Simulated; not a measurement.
# Li2O (111) on Al(111): work function and capacitance, part 5 of 6

Aim: how a film of Li2O (111) changes the work function of Al(111), and how thick it looks to a field.

Plane-wave DFT, PBE-D3(BJ), built-in PAW.

So far, work function, upper face (eV): step 2 (the bare metal) 4.06; step 3 (25 atoms, units 1) 2.96; step 8 (34 atoms, units 2) 2.81.

## Step 9: Atoms held, 34 atoms, units 2, field 0.1 V/Å

Input file input.yaml:

```yaml
crystal:
  lattice:
    - [5.6583213037, 7.0e-10, 0.0]
    - [-2.8291606525, 4.9002499914, 0.0]
    - [0.0, 0.0, 31.1760343639]
  atoms:
    - { symbol: Al, position: [0.0, 0.0, 0.2886832846] }
    - { symbol: Al, position: [0.0, 0.5, 0.2886832846] }
    - { symbol: Al, position: [0.5, 0.0, 0.2886832846] }
    - { symbol: Al, position: [0.5, 0.5, 0.2886832846] }
    - { symbol: Al, position: [0.3333333333, 0.1666666667, 0.3644187776] }
    - { symbol: Al, position: [0.3333333333, 0.6666666667, 0.3644187776] }
    - { symbol: Al, position: [0.8333333333, 0.1666666667, 0.3644187776] }
    - { symbol: Al, position: [0.8333333333, 0.6666666667, 0.3644187776] }
    - { symbol: Al, position: [0.1666666667, 0.3333333333, 0.4374984162] }
    - { symbol: Al, position: [0.1628852475, 0.8318855339, 0.436855387] }
    - { symbol: Al, position: [0.6690002864, 0.3371147525, 0.436855387] }
    - { symbol: Al, position: [0.6681144661, 0.8309997136, 0.436855387] }
    - { symbol: Al, position: [-0.0051015774, 0.0002303807, 0.5128165755] }
    - { symbol: Al, position: [0.0053319581, 0.5051015774, 0.5128165755] }
    - { symbol: Al, position: [0.5, 0.0, 0.506710304] }
    - { symbol: Al, position: [0.4997696193, 0.4946680419, 0.5128165755] }
    - { symbol: Li, position: [0.1666666667, 0.3333333333, 0.5937012956] }
    - { symbol: Li, position: [0.5, 0.0, 0.5945597781] }
    - { symbol: Li, position: [0.8333333333, 0.6666666667, 0.5936394525] }
    - { symbol: O, position: [0.1653905589, 0.6655556498, 0.614459178] }
    - { symbol: O, position: [0.5001650909, 0.3346094411, 0.614459178] }
    - { symbol: O, position: [0.8344443502, -0.0001650909, 0.614459178] }
    - { symbol: Li, position: [0.1654791542, -0.0001073218, 0.6349949538] }
    - { symbol: Li, position: [0.5001073218, 0.665586476, 0.6349949538] }
    - { symbol: Li, position: [0.834413524, 0.3345208458, 0.6349949538] }
    - { symbol: Li, position: [0.1664652543, 0.6664884219, 0.6776415051] }
    - { symbol: Li, position: [0.5000231676, 0.3335347457, 0.6776415051] }
    - { symbol: Li, position: [0.8335115781, -2.31676e-05, 0.6776415051] }
    - { symbol: O, position: [0.1668525801, 2.35613e-05, 0.6989630228] }
    - { symbol: O, position: [0.4999764387, 0.6668290187, 0.6989630228] }
    - { symbol: O, position: [0.8331709813, 0.3331474199, 0.6989630228] }
    - { symbol: Li, position: [0.1666666667, 0.3333333333, 0.7182756762] }
    - { symbol: Li, position: [0.5, 0.0, 0.7182591914] }
    - { symbol: Li, position: [0.8333333333, 0.6666666667, 0.718276147] }
kpoints:
  mp_grid: { grid: [6, 6, 1] }
hamiltonian:
  xc: pbe
  dispersion: d3bj
scf:
  occupations: { method: fermi_dirac, width: 0.1 }
  convergence: { dr2_threshold: 1.0e-10 }
efield:
  axis: 3
  dipole_correction: true
  ramp_position: 0.9742
  ramp_width: 0.0607
  amplitude: 0.1
output:
  write_potential: true
  write_density: true
  volumetric_format: npy
```

Command:

```console
dft run input.yaml --threads 4 --pin off --max-ram 8192MiB --backend cpu --events-out ev --progress --plain --runs-dir out
```

Numbers of over 12 decimals in the logs are rounded to 6 here.

The log of the run:

```text
[...]
Crystal: 34 atoms, lattice volume = 864.424 Å³
Basis set: ecut = 420 eV, 16965 PW (Γ)
Bands: 94, of which v1, the nominal top of the filled ones, is band 60 counted from 1 (59 counted from 0)
Symmetry: 3 space group operations
[...]
k-points: 8 of 36 (time reversal used)
[...]
k-point 0: bands = [... 56 lower, -0.1512, 0.1442, 0.1442, 0.9613, 1.1397, 1.2703, 1.2815, 1.2815, ... 30 higher]
  k-point 1: bands = [... 56 lower, 0.0871, 0.1213, 0.1770, 0.5670, 0.6957, 1.1028, 1.1564, 1.8031, ... 30 higher]
  k-point 2: bands = [... 56 lower, 0.3874, 0.4367, 0.9595, 1.4995, 1.5758, 1.5880, 2.0035, 2.1250, ... 30 higher]
  k-point 7: bands = [... 56 lower, 0.0536, 0.6371, 0.6461, 1.7307, 2.4635, 2.5150, 2.5889, 3.2022, ... 30 higher]
[key lines of the parts left out:]
SCF converged after 22 iterations
Free energy (F): -14482.853758 eV
Fermi energy:    1.318347 eV
Dipole field:    D = 0.085279 V/Å  (p = 0.407386 e·Å, saw-weighted, corrected)
```

It took 2.3 min on 4 threads of AMD EPYC (Zen 3), shared host; peak memory 2.1 GiB.

The dipole is 0.407 e·Å.

## Step 10: Single point, 34 atoms, units 2, field -0.1 V/Å

Edit input.yaml of step 9 so:

```diff
@@ -53,3 +53,3 @@
   ramp_width: 0.0607
-  amplitude: 0.1
+  amplitude: -0.1
 output:
```

The log of the run:

```text
[...]
Crystal: 34 atoms, lattice volume = 864.424 Å³
Basis set: ecut = 420 eV, 16965 PW (Γ)
Bands: 94, of which v1, the nominal top of the filled ones, is band 60 counted from 1 (59 counted from 0)
Symmetry: 3 space group operations
[...]
k-points: 8 of 36 (time reversal used)
[...]
k-point 0: bands = [... 56 lower, -0.1416, 0.0999, 0.0999, 1.0933, 1.2755, 1.4054, 1.4156, 1.4156, ... 30 higher]
  k-point 1: bands = [... 56 lower, 0.0742, 0.2534, 0.3062, 0.7008, 0.8276, 1.2378, 1.2912, 1.9395, ... 30 higher]
  k-point 2: bands = [... 56 lower, 0.5164, 0.5658, 1.0936, 1.6383, 1.7121, 1.7227, 2.1388, 2.2613, ... 30 higher]
  k-point 7: bands = [... 56 lower, 0.1398, 0.7685, 0.7821, 1.8651, 2.6049, 2.6567, 2.7319, 3.3369, ... 30 higher]
[key lines of the parts left out:]
SCF converged after 22 iterations
Free energy (F): -14482.817768 eV
Fermi energy:    1.453765 eV
Dipole field:    D = -0.009934 V/Å  (p = -0.047458 e·Å, saw-weighted, corrected)
```

The job ended after 2.6 min (4 threads; peak memory 2 GiB).

The dipole is -0.0475 e·Å.

## Step 11: Field on, atoms free, 34 atoms, units 2, field 0.1 V/Å

The same pair of relaxations in the field for this thickness.

Edit input.yaml of step 10 so:

```diff
@@ -53,3 +53,7 @@
   ramp_width: 0.0607
-  amplitude: -0.1
+  amplitude: 0.1
+relax:
+  f_tol: 0.001
+  max_steps: 60
+  constraints: [{ sites: [0, 1, 2, 3, 4, 5, 6, 7] }]
 output:
```

The log of the run:

```text
[...]
Crystal: 34 atoms, lattice volume = 864.424 Å³
Basis set: ecut = 420 eV, 16965 PW (Γ), exchange–correlation on 80×80×432 points (8 copies of the dense FFT grid, shifted against one another)
Bands: 94, of which v1, the nominal top of the filled ones, is band 60 counted from 1 (59 counted from 0)
Symmetry: 3 space group operations
[...]
- { symbol: Li, position: [0.833453, -1.6982718506468638e-5, 0.677457] }
    - { symbol: O, position: [0.166829, 2.4042752050186273e-5, 0.698636] }
    - { symbol: O, position: [0.499976, 0.666805, 0.698636] }
    - { symbol: O, position: [0.833195, 0.333171, 0.698636] }
    - { symbol: Li, position: [0.166667, 0.333333, 0.718168] }
    - { symbol: Li, position: [0.500000, 0, 0.718170] }
    - { symbol: Li, position: [0.833333, 0.666667, 0.718167] }
[key lines of the parts left out:]
SCF converged after 7 iterations
Free energy (F): -14482.854306 eV
Fermi energy:    1.357001 eV
Dipole field:    D = 0.088858 V/Å  (p = 0.424485 e·Å, saw-weighted, corrected)
```

Elapsed: 6.4 min, on 4 threads; peak memory 2 GiB.

The steps of the relaxation:

| step | energy less that of the first step (eV) | largest force component (eV/Å) |
| --- | --- | --- |
| 1 | 0.0000 | 0.0547 |
| 2 | -0.0007 | 0.0214 |
| 3 | -0.0009 | 0.0050 |
| 4 | -0.0009 | 0.0021 |
| 5 | -0.0009 | 0.0003 |

The run keeps the 3 symmetry operations that it works with, so distortions that break them were not tested.

The atoms that moved most (Å):

```csv
atom,dx,dy,dz,length
O29,0.000,0.000,-0.010,0.010
O31,0.000,0.000,-0.010,0.010
O30,0.000,0.000,-0.010,0.010
O22,0.001,0.000,-0.010,0.010
O21,0.000,0.001,-0.010,0.010
O20,0.000,-0.001,-0.010,0.010
Li18,0.000,0.000,-0.007,0.007
Li24,0.000,0.000,-0.006,0.006
```

Final coordinates:

```xyz
34
Lattice="5.6583 0.0000 0.0000 -2.8292 4.9002 0.0000 0.0000 0.0000 31.1760" Properties=species:S:1:pos:R:3
Al    0.0000    0.0000    9.0000
Al   -1.4146    2.4501    9.0000
Al    2.8292    0.0000    9.0000
Al    1.4146    2.4501    9.0000
Al    1.4146    0.8167   11.3611
Al    0.0000    3.2668   11.3611
Al    4.2437    0.8167   11.3611
Al    2.8292    3.2668   11.3611
Al    0.0000    1.6334   13.6410
Al   -1.4325    4.0762   13.6201
Al    2.8317    1.6526   13.6201
Al    1.4299    4.0717   13.6201
Al   -0.0317    0.0011   15.9912
Al   -1.3978    2.4771   15.9912
Al    2.8292    0.0000   15.7949
Al    1.4295    2.4221   15.9912
Li    0.0000    1.6334   18.5059
Li    2.8292    0.0000   18.5291
Li    2.8292    3.2668   18.5037
O    -0.9475    3.2607   19.1466
O     1.8830    1.6404   19.1466
O     4.7228   -0.0008   19.1466
Li    0.9369   -0.0006   19.7907
Li    0.9466    3.2618   19.7907
Li    3.7748    1.6390   19.7907
Li   -0.9435    3.2662   21.1204
Li    1.8858    1.6341   21.1204
Li    4.7160   -0.0001   21.1204
O     0.9439    0.0001   21.7807
O     0.9425    3.2675   21.7807
O     3.7719    1.6326   21.7807
Li    0.0000    1.6334   22.3896
Li    2.8292    0.0000   22.3897
Li    2.8292    3.2668   22.3896
```

The relaxation took 5 steps and lowered the energy by 8.9e-4 eV; the largest force on the free atoms ends at 2.8e-4 eV/Å.

The dipole is 0.424 e·Å.

## Step 12: Field on, atoms free, 34 atoms, units 2, field -0.1 V/Å

The opposite sign, again from the field-free geometry; the difference of the two cancels what relaxes without a field.

Edit input.yaml of step 11 so:

```diff
@@ -53,3 +53,3 @@
   ramp_width: 0.0607
-  amplitude: 0.1
+  amplitude: -0.1
 relax:
```

The log of the run:

```text
[...]
Crystal: 34 atoms, lattice volume = 864.424 Å³
Basis set: ecut = 420 eV, 16965 PW (Γ), exchange–correlation on 80×80×432 points (8 copies of the dense FFT grid, shifted against one another)
Bands: 94, of which v1, the nominal top of the filled ones, is band 60 counted from 1 (59 counted from 0)
Symmetry: 3 space group operations
[...]
- { symbol: Li, position: [0.833434, -1.9181169504062338e-5, 0.677937] }
    - { symbol: O, position: [0.166808, 2.269909261026386e-5, 0.699381] }
    - { symbol: O, position: [0.499977, 0.666785, 0.699381] }
    - { symbol: O, position: [0.833215, 0.333192, 0.699381] }
    - { symbol: Li, position: [0.166667, 0.333333, 0.718483] }
    - { symbol: Li, position: [0.500000, 1.0486919550234565e-19, 0.718482] }
    - { symbol: Li, position: [0.833333, 0.666667, 0.718482] }
[key lines of the parts left out:]
SCF converged after 7 iterations
Free energy (F): -14482.818237 eV
Fermi energy:    1.415450 eV
Dipole field:    D = -0.013370 V/Å  (p = -0.063869 e·Å, saw-weighted, corrected)
```

The job ended after 4.2 min (4 threads; peak memory 1.9 GiB; 14 min of CPU time).

Relaxation path:

```csv
step,energy less that of the first step (eV),largest force component (eV/Å)
1,0.0000,0.0493
2,-0.0007,0.0203
3,-0.0008,0.0024
4,-0.0008,0.0009
```

The run keeps the 3 symmetry operations that it works with, so distortions that break them were not tested.

The atoms that moved most (Å):

```
atom     dx     dy     dz  length
 O31  0.000  0.000  0.013   0.013
 O29  0.000  0.000  0.013   0.013
 O30  0.000  0.000  0.013   0.013
 O22  0.000  0.000  0.013   0.013
 O21  0.000  0.000  0.013   0.013
 O20  0.000  0.000  0.013   0.013
Li26  0.000  0.000  0.009   0.009
Li28  0.000  0.000  0.009   0.009
```

Final coordinates:

```cif
data_structure
_symmetry_space_group_name_H-M 'P 1'
_symmetry_Int_Tables_number 1
_cell_length_a 5.6583
_cell_length_b 5.6583
_cell_length_c 31.1760
_cell_angle_alpha 90.000
_cell_angle_beta 90.000
_cell_angle_gamma 120.000
_cell_volume 864.42
loop_
_atom_site_label
_atom_site_type_symbol
_atom_site_fract_x
_atom_site_fract_y
_atom_site_fract_z
_atom_site_occupancy
Al1 Al 0.00000 0.00000 0.28868 1
Al2 Al 0.00000 0.50000 0.28868 1
Al3 Al 0.50000 0.00000 0.28868 1
Al4 Al 0.50000 0.50000 0.28868 1
Al5 Al 0.33333 0.16667 0.36442 1
Al6 Al 0.33333 0.66667 0.36442 1
Al7 Al 0.83333 0.16667 0.36442 1
Al8 Al 0.83333 0.66667 0.36442 1
Al9 Al 0.16667 0.33333 0.43750 1
Al10 Al 0.16292 0.83189 0.43686 1
Al11 Al 0.66898 0.33708 0.43686 1
Al12 Al 0.66811 0.83102 0.43686 1
Al13 Al 0.99503 0.00024 0.51278 1
Al14 Al 0.00521 0.50497 0.51278 1
Al15 Al 0.50000 0.00000 0.50675 1
Al16 Al 0.49976 0.49479 0.51278 1
Li17 Li 0.16667 0.33333 0.59394 1
Li18 Li 0.50000 0.00000 0.59475 1
Li19 Li 0.83333 0.66667 0.59387 1
O20 O 0.16539 0.66555 0.61487 1
O21 O 0.50016 0.33461 0.61487 1
O22 O 0.83445 0.99984 0.61487 1
Li23 Li 0.16549 0.99989 0.63528 1
Li24 Li 0.50011 0.66560 0.63528 1
Li25 Li 0.83440 0.33451 0.63528 1
Li26 Li 0.16655 0.66657 0.67794 1
Li27 Li 0.50002 0.33345 0.67794 1
Li28 Li 0.83343 0.99998 0.67794 1
O29 O 0.16681 0.00002 0.69938 1
O30 O 0.49998 0.66678 0.69938 1
O31 O 0.83322 0.33319 0.69938 1
Li32 Li 0.16667 0.33333 0.71848 1
Li33 Li 0.50000 0.00000 0.71848 1
Li34 Li 0.83333 0.66667 0.71848 1
```

The relaxation took 4 steps and lowered the energy by 8.3e-4 eV; the largest force on the free atoms ends at 8.6e-4 eV/Å.

The dipole is -0.0639 e·Å.

## Step 13: Film on the metal, relaxed, 43 atoms, units 3

System of this step: 3 units of Li2O (111) on Al(111). The cell holds 43 atoms: 16 Al, 18 Li and 9 O. Its edges and angles: a = 5.658 Å, b = 5.658 Å, c = 33.843 Å, α = 90.0°, β = 90.0°, γ = 120.0°. Regions: metal, 16 atoms (16 Al); film, 27 atoms (18 Li and 9 O). Vacuum lies along c.

The next thickness, treated alike, to see whether the work function has settled and what the added layers screen.

Input file input.yaml:

```yaml
crystal:
  lattice:
    - [5.6583213099, 0.0, 0.0]
    - [-2.8291606562, 4.9002499864, 0.0]
    - [0.0, 0.0, 33.8433926076]
  atoms:
    - { symbol: Al, position: [0.0, 0.0, 0.2659307861] }
    - { symbol: Al, position: [0.0, 0.5, 0.2659307861] }
    - { symbol: Al, position: [0.5, 0.0, 0.2659307861] }
    - { symbol: Al, position: [0.5, 0.5, 0.2659307861] }
    - { symbol: Al, position: [0.33333333, 0.16666667, 0.3356972058] }
    - { symbol: Al, position: [0.33333333, 0.66666667, 0.3356972058] }
    - { symbol: Al, position: [0.83333333, 0.16666667, 0.3356972058] }
    - { symbol: Al, position: [0.83333333, 0.66666667, 0.3356972058] }
    - { symbol: Al, position: [0.16666667, 0.33333333, 0.4054636255] }
    - { symbol: Al, position: [0.16666667, 0.83333333, 0.4054636255] }
    - { symbol: Al, position: [0.66666667, 0.33333333, 0.4054636255] }
    - { symbol: Al, position: [0.66666667, 0.83333333, 0.4054636255] }
    - { symbol: Al, position: [0.0, 0.0, 0.4752300452] }
    - { symbol: Al, position: [0.0, 0.5, 0.4752300452] }
    - { symbol: Al, position: [0.5, 0.0, 0.4752300452] }
    - { symbol: Al, position: [0.5, 0.5, 0.4752300452] }
    - { symbol: Li, position: [0.1666666667, 0.3333333333, 0.5370323599] }
    - { symbol: Li, position: [0.4999999967, 3.3e-09, 0.5370323599] }
    - { symbol: Li, position: [0.8333333367, 0.6666666633, 0.5370323599] }
    - { symbol: O, position: [0.1666666667, 0.6666666733, 0.5567360453] }
    - { symbol: O, position: [0.4999999967, 0.3333333433, 0.5567360453] }
    - { symbol: O, position: [0.8333333367, 3.3e-09, 0.5567360453] }
    - { symbol: Li, position: [0.1666666667, 3.3e-09, 0.5764397307] }
    - { symbol: Li, position: [0.4999999967, 0.6666666733, 0.5764397307] }
    - { symbol: Li, position: [0.8333333367, 0.3333333333, 0.5764397307] }
    - { symbol: Li, position: [0.1666666667, 0.6666666733, 0.6158471015] }
    - { symbol: Li, position: [0.4999999967, 0.3333333433, 0.6158471015] }
    - { symbol: Li, position: [0.8333333367, 3.3e-09, 0.6158471015] }
    - { symbol: O, position: [0.1666666667, 3.3e-09, 0.6355507869] }
    - { symbol: O, position: [0.4999999967, 0.6666666733, 0.6355507869] }
    - { symbol: O, position: [0.8333333367, 0.3333333333, 0.6355507869] }
    - { symbol: Li, position: [0.1666666667, 0.3333333333, 0.6552544723] }
    - { symbol: Li, position: [0.4999999967, 3.3e-09, 0.6552544723] }
    - { symbol: Li, position: [0.8333333367, 0.6666666633, 0.6552544723] }
    - { symbol: Li, position: [0.1666666667, 3.3e-09, 0.6946618431] }
    - { symbol: Li, position: [0.4999999967, 0.6666666733, 0.6946618431] }
    - { symbol: Li, position: [0.8333333367, 0.3333333333, 0.6946618431] }
    - { symbol: O, position: [0.1666666667, 0.3333333333, 0.7143655285] }
    - { symbol: O, position: [0.4999999967, 3.3e-09, 0.7143655285] }
    - { symbol: O, position: [0.8333333367, 0.6666666633, 0.7143655285] }
    - { symbol: Li, position: [0.1666666667, 0.6666666733, 0.7340692139] }
    - { symbol: Li, position: [0.4999999967, 0.3333333433, 0.7340692139] }
    - { symbol: Li, position: [0.8333333367, 3.3e-09, 0.7340692139] }
kpoints:
  mp_grid: { grid: [6, 6, 1] }
hamiltonian:
  xc: pbe
  dispersion: d3bj
scf:
  occupations: { method: fermi_dirac, width: 0.1 }
  convergence: { dr2_threshold: 1.0e-09 }
efield:
  axis: 3
  dipole_correction: true
  ramp_position: 0.97
  ramp_width: 0.06
relax:
  f_tol: 0.005
  max_steps: 90
  constraints: [{ sites: [0, 1, 2, 3, 4, 5, 6, 7] }]
output:
  write_potential: true
  write_density: true
  volumetric_format: npy
```

The log of the run:

```text
[...]
Crystal: 43 atoms, lattice volume = 938.382 Å³
Basis set: ecut = 420 eV, 18329 PW (Γ), exchange–correlation on 80×80×480 points (8 copies of the dense FFT grid, shifted against one another)
Bands: 121, of which v1, the nominal top of the filled ones, is band 78 counted from 1 (77 counted from 0)
Symmetry: 3 space group operations
[...]
- { symbol: Li, position: [0.833263, 0.333252, 0.700432] }
    - { symbol: O, position: [0.166667, 0.333333, 0.720194] }
    - { symbol: O, position: [0.5, 2.3653118373086135e-17, 0.720210] }
    - { symbol: O, position: [0.833333, 0.666667, 0.720191] }
    - { symbol: Li, position: [0.166638, 0.666642, 0.737955] }
    - { symbol: Li, position: [0.500004, 0.333362, 0.737955] }
    - { symbol: Li, position: [0.833358, -3.610554081483561e-6, 0.737955] }
[key lines of the parts left out:]
SCF converged after 9 iterations
Free energy (F): -17424.789301 eV
Fermi energy:    1.618231 eV
Dipole field:    D = 0.035418 V/Å  (p = 0.183669 e·Å, saw-weighted, corrected)
Work function:   Φ+ = 2.7886 eV   Φ− = 3.9872 eV
```

The job ended after 13 min (4 threads; peak memory 2.5 GiB).

Step by step:

| step | energy less that of the first step (eV) | largest force component (eV/Å) |
| --- | --- | --- |
| 1 | 0.0000 | 3.0685 |
| 2 | -0.6590 | 1.5582 |
| 3 | -0.9367 | 0.2645 |
| 4 | -0.9638 | 0.0985 |
| 5 | -0.9747 | 0.0397 |
| 6 | -0.9757 | 0.0078 |
| 7 | -0.9762 | 0.0082 |
| 8 | -0.9762 | 0.0040 |

The run keeps the 3 symmetry operations that it works with, so distortions that break them were not tested.

The atoms that moved most (Å):

```
atom      dx      dy      dz  length
Li18   0.000   0.000   0.354   0.354
Li17   0.000   0.000   0.327   0.327
Li19   0.000   0.000   0.325   0.325
 O20  -0.004  -0.006   0.304   0.304
 O22   0.007  -0.001   0.304   0.304
 O21  -0.003   0.007   0.304   0.304
Al15   0.000   0.000  -0.289   0.289
Li24   0.004  -0.006   0.276   0.276
```

Running mean over 2.361 and then 2.667 Å of the planar mean; the ramp of the sawtooth is left out. Table of electron's electrostatic potential energy less the Fermi level by z:

| z (Å) | electron's electrostatic potential energy less the Fermi level (eV) |
| --- | --- |
| 4 | 3.98 |
| 5 | 3.95 |
| 6 | 3.60 |
| 7 | 1.85 |
| 8 | -1.13 |
| 9 | -3.68 |
| 10 | -4.63 |
| 11 | -4.79 |
| 12 | -4.93 |
| 13 | -4.96 |
| 14 | -4.89 |
| 15 | -4.74 |
| 16 | -3.85 |
| 17 | -2.43 |
| 18 | -1.90 |
| 19 | -2.43 |
| 20 | -2.97 |
| 21 | -3.05 |
| 22 | -3.04 |
| 23 | -3.04 |
| 24 | -2.75 |
| 25 | -1.47 |
| 26 | 0.647 |
| 27 | 2.28 |
| 28 | 2.74 |
| 29 | 2.78 |
| 30 | 2.79 |

The relaxation took 8 steps and lowered the energy by 0.98 eV; the largest force on the free atoms ends at 0.0040 eV/Å.

By hand: a sheet of dipoles makes a step −p/(ε₀A) in the electron's potential. With e/ε₀ = 180.95 V·Å, p = 0.1837 e·Å and A = 27.73 Å², that is −180.95 × (0.1837) / 27.73 = -1.199 eV, and the two vacuum levels of the run differ by -1.199 eV.

The work function is now 2.79 eV, -1.27 eV from the bare metal.

[end of part 5 of 6]

[Logs are printed without paths, hosts, clocks, repeated set-up lines and the standing remarks that a program may print on its own settings, such as how far it seeks lower states.]

[Hosts, paths, dates, database ids (printed as entryN), source tags and the programs' standing remarks are cut or masked in the printed files.]

[Maps of the electrostatic potential energy from the program leave out the sawtooth potential of an applied field or a dipole correction, so their vacuum need not be flat; planar profiles and work functions include it.]
